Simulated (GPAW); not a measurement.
Entries from a set of simulations; values are calculated unless marked as measured.

```xyz
15
Lattice="9.000 0.000 0.000 0.000 9.000 0.000 0.000 0.000 32.120" Properties=species:S:1:pos:R:3 subject="Ballistic transport through an Os chain with an O atom bridging one bond, cheap and dear" method="GPAW LCAO, PAW setups; Landauer transmission from Green's functions with principal layers (ASE), zero bias (and 1 further level or step)" program="GPAW 26.7.0" settings_of_one_run="DZP basis, PBE, grid spacing 0.18 Å, smearing width 0.1 eV, energies (-2, 2, 0.05) eV, broadening 0.0001 eV, 1×1×3 SCF mesh, 10 k-points along the leads, period 11.4 Å, temperature 77 K, bias (0.1, 0.2, 0.5, 1, 1.5, 2) V" cost="6 runs, 13 min in all on 1 thread of Arm Neoverse V2, shared host (the runs of this entry)" notes="This run has no spin polarisation, although Os can carry a moment. The geometry was built from estimated bond lengths and not relaxed, so the numbers describe this model structure. The run had no spin polarisation, so a magnetic state, which chains and small molecules with open shells often have, wasn’t tested. Spin-orbit coupling is left out, which matters for the heavy atoms here. The currents use the zero-bias T(E) throughout, which holds only while the bias is small against the distance to the nearest feature." conductance="4.39 G₀" transmission_at_the_fermi_level_mean_of_the_spins="4.39" thermopower="about 0 (under 1.5 μV/K)"
Os    4.500    4.500    1.140
Os    4.500    4.500    3.420
Os    4.500    4.500    5.700
Os    4.500    4.500    7.980
Os    4.500    4.500   10.260
Os    4.500    4.500   12.540
Os    4.500    4.500   14.820
O     5.571    4.500   16.060
Os    4.500    4.500   17.300
Os    4.500    4.500   19.580
Os    4.500    4.500   21.860
Os    4.500    4.500   24.140
Os    4.500    4.500   26.420
Os    4.500    4.500   28.700
Os    4.500    4.500   30.980
```

```xyz
16
Lattice="9.000 0.000 0.000 0.000 9.000 0.000 0.000 0.000 38.159" Properties=species:S:1:pos:R:3 subject="The basis that the transmission of a Ti chain with two Mg atoms in line needs" method="GPAW LCAO, PAW setups; Landauer transmission from Green's functions with principal layers (ASE), zero bias (and 1 further level or step)" program="GPAW 26.7.0" settings_of_one_run="DZP basis, PBE, grid spacing 0.2 Å, smearing width 0.1 eV, energies (-3, 3, 0.075) eV, broadening 0.0001 eV, 1×1×2 SCF mesh, 10 k-points along the leads, period 11.5 Å, temperature 500 K, bias (0.1, 0.2, 0.5, 1, 1.5, 2) V" cost="6 runs, 11 min in all on 1 thread of Arm Neoverse V2, shared host (the runs of this entry)" notes="The geometry was built from estimated bond lengths and not relaxed, so the numbers describe this model structure. The run had no spin polarisation, so a magnetic state, which chains and small molecules with open shells often have, wasn’t tested. The currents use the zero-bias T(E) throughout, which holds only while the bias is small against the distance to the nearest feature." conductance="0.963 G₀" transmission_at_the_fermi_level_mean_of_the_spins="0.960"
Ti    4.500    4.500    1.150
Ti    4.500    4.500    3.450
Ti    4.500    4.500    5.750
Ti    4.500    4.500    8.050
Ti    4.500    4.500   10.350
Ti    4.500    4.500   12.650
Ti    4.500    4.500   14.950
Mg    4.500    4.500   17.579
Mg    4.500    4.500   20.579
Ti    4.500    4.500   23.209
Ti    4.500    4.500   25.509
Ti    4.500    4.500   27.809
Ti    4.500    4.500   30.109
Ti    4.500    4.500   32.409
Ti    4.500    4.500   34.709
Ti    4.500    4.500   37.009
```

[Logs are printed without paths, hosts, clocks, repeated set-up lines and the standing remarks that a program may print on its own settings, such as how far it seeks lower states.]

[Hosts, paths, dates, database ids (printed as entryN), source tags and the programs' standing remarks are cut or masked in the printed files.]
